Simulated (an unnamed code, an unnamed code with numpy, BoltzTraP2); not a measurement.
## MgPbS2 (invented, started as CuAu-ordered zincblende): |S| of holes against n = N_ionised, fitted and tested on a withheld row

System: MgPbS2 (invented, started as CuAu-ordered zincblende), 1 Mg, 1 Pb and 2 S in the cell, space group P-4m2. Cell as run: a = 4.183, b = 4.183, c = 6.238 Å, angles 90.0, 90.0, 90.0°, 4 atoms. From the study “What limits the mobility in MgPbS2 (invented, started as CuAu-ordered zincblende)”.

Method: DFT LDA, scalar-relativistic, plane waves, PAW (unnamed code). Settings shared by all rows: cutoff 420 eV. The relaxation-time mobilities include in-scattering, computed again from the inputs after a first pass without it. The continuum model cannot tell whether a carrier traps itself on a few atoms, as holes do in many halides and oxides. Two models stand side by side: the polaron model dresses the carrier and counts polar modes alone, while the relaxation-time model keeps the bare mass and adds acoustic and impurity scattering, so their mobilities need not agree. Hellwarth's formula also reads low where kT is well under the phonon energy, by about 3kT/2ħω. These are closed-form models on parabolic, isotropic bands, good for trends.

Parabolic valleys; elastic rates added, polar scattering with in-scattering (Rode's ladder).

Computed values, one withheld:

| n = N_ionised (cm⁻³) | \|S\| of holes (μV/K) |
| --- | --- |
| 1.000e15 | 986 |
| 1.000e16 | 788 |
| 1.000e17 | 595 |
| 1.000e18 | ? |
| 1.000e19 | 237 |
| 1.000e20 | 91 |

Q: Choose a law, fit it, and give the withheld |S| of holes (n = N_ionised = 1.000e18 cm⁻³).

**Law.** For a non-degenerate semiconductor the Seebeck coefficient moves by (k/e) ln 10 = 198 μV/K for each decade of carriers, a straight line in log10 n. Only rows with |S| over 200 μV/K (a picked bound, near the onset of degeneracy) and past any maximum of |S| are used. In symbols, S = c0 + c1 log10 n, with |S| of holes in μV/K.

**Fit.** Least squares on 4 rows: the means are 16.75 for log10 n and 651.5 for the value; the sums about the means are Sxx = 8.75 and Sxy = -1634.5. So c1 = Sxy/Sxx = -186.8 and c0 = 651.5 − c1 × 16.75 = 3780.4.

| n = N_ionised (cm⁻³) | log10 n | computed | fit | computed − fit |
| --- | --- | --- | --- | --- |
| 1.000e15 | 15 | 986 | 978.4 | 7.6 |
| 1.000e16 | 16 | 788 | 791.6 | -3.6 |
| 1.000e17 | 17 | 595 | 604.8 | -9.8 |
| 1.000e19 | 19 | 237 | 231.2 | 5.8 |

The slope is -187 μV/K a decade, 94 % of the non-degenerate 198.

**Prediction.** At n = N_ionised = 1.000e18 cm⁻³, log10 n = 18, so the law predicts 418.0 μV/K. The computed value is 412 μV/K, 6.0 below the prediction (1.4 % of it). The row lies between fitted rows, so this is an interpolation. The miss is about equal to the rms residual of the fit, 7.1.

Measured cost of this study's runs, whether or not they are used above (LDA, MgPbS2, 4 atoms), all on 2 threads of Intel Xeon Platinum 8488C (Sapphire Rapids), shared host:

| program | run | k-mesh | cutoff | dense mesh | runs | wall time |
| --- | --- | --- | --- | --- | --- | --- |
| unnamed code | SCF | 4×4×4 | 420 eV | – | 1 | 1.3 s |
| unnamed code | cell relaxation | 6×6×4 | 420 eV | – | 1 | 12 s |
| unnamed code | cell relaxation | 6×6×6 | 420 eV | – | 2 | 9.9 to 15 s each |
| unnamed code | SCF, dense-mesh levels and bands, from a saved state | 6×6×6 | 420 eV | 14×14×10 | 1 | 19 s |
| unnamed code | SCF and states at listed k-points, from a saved state | 6×6×6 | 420 eV | – | 1 | 19 s |
| BoltzTraP2 | BoltzTraP2 interpolation and integration | – | – | 14×14×10 | 1 | 4 s |
| unnamed code | relaxation of atoms and states at listed k-points | 6×6×4 | 420 eV | – | 6 | 7.3 to 18 s each |
| unnamed code | DFPT phonons | 6×6×6 | 420 eV | – | 1 | 99 s |

[Hosts, paths, dates, database ids (printed as entryN), source tags and the programs' standing remarks are cut or masked in the printed files.]
